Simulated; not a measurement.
**What do other settings change for random alloy of the bcc Mo-W line, x = 0.2593 (54 atoms)?**

The cell holds 54 atoms: 40 Mo and 14 W. Its edges and angles: a = 9.499 Å, b = 9.499 Å, c = 9.499 Å, α = 90.0°, β = 90.0°, γ = 90.0°. It derives from Mo (bcc Mo-W) and W, repeated 3×3×3. Bcc Mo-W: 54 atoms, 14 of 54 Mo sites given to W at random, cell and internal coordinates interpolated linearly between the end members (Vegard's rule); not relaxed, displaced by a Gaussian of 0.02 Å. Lattice constants are starting values near those of PBE.

Geometry: as built.

Reference run: Kohn-Sham DFT, PBE, PAW (set soft_2), plane waves, cutoff 420 eV, k-mesh 2×2×2, fermi-dirac smearing of 0.1 eV.

| Property | Result |
| --- | --- |
| r.m.s. force component | 0.2919 eV/Å |
| pressure | 0.2158 GPa |
| SCF cycles | 7 |
| time | 2.8 min on 4 threads of Arm Neoverse V1, shared host |

**Question.** The same geometry is run again with each of these changes. How far do the results move, and how long does each run take?
- functional RPBE
- k-mesh 3×3×3
- functional PBEsol
- spin polarised
- rPW86 exchange with PBE correlation+rVV10
- cutoff 300 eV
- Γ point alone

Each row is set against the plane-wave reference (Kohn-Sham DFT, PBE, PAW (set soft_2), plane waves; r.m.s. force component 0.292 eV/Å). Energies are set beside the reference only for runs with its functional, potentials and electron count. The program adds a Pulay correction for the finite basis to its stress, so pressure follows the cutoff otherwise than in a code without one. Times are for 4 threads of Arm Neoverse V1, shared host. The reference's time includes grids, which some other runs skip.

```
                                      run  Δ force, r.m.s. (meV/Å)  share of r.m.s. force (%)  Δ energy (meV/atom)  Δ pressure (GPa)  cycles     time  host memory (GiB)
                                reference                        -                          -                    -                 -       7  2.8 min                6.7
                          functional RPBE                     5.80                       1.99                    -              3.52       7  2.9 min                6.7
                             k-mesh 3×3×3                     26.6                       9.10                 13.4           -0.0257       6  9.3 min                5.9
                        functional PBEsol                     14.4                       4.92                    -             -8.02       7  2.8 min                6.7
                         spin polarised §                    0.016                     0.0054                    0           -1.0e-4      15  6.3 min                6.5
rPW86 exchange with PBE correlation+rVV10                     32.8                       11.2                    -              5.68       7  3.3 min                6.8
                            cutoff 300 eV                     3.35                       1.15                 50.2             0.114       7  1.9 min                4.8
                            Γ point alone                     74.0                       25.4                 95.3              2.57       7     17 s                1.4
```

§ No starting moments were typed, so this run doesn't test for magnetism.

Among the changes of functional, dispersion, potentials or spin set against this reference that can be judged, rPW86 exchange with PBE correlation+rVV10 moves the forces most, by 33 meV/Å r.m.s. (11 %). Left aside, for changing more than the model or being in doubt: spin polarised (0.016 meV/Å). Among numerical settings the force difference runs from 3.3 meV/Å (cutoff 300 eV) to 74 meV/Å (Γ point alone). The tighter setting k-mesh 3×3×3 moves forces by 9.1 %, so the reference isn't converged in that respect. 

[Logs are printed without paths, hosts, clocks, repeated set-up lines and the standing remarks that a program may print on its own settings, such as how far it seeks lower states.]

[Hosts, paths, dates, database ids (printed as entryN), source tags and the programs' standing remarks are cut or masked in the printed files.]
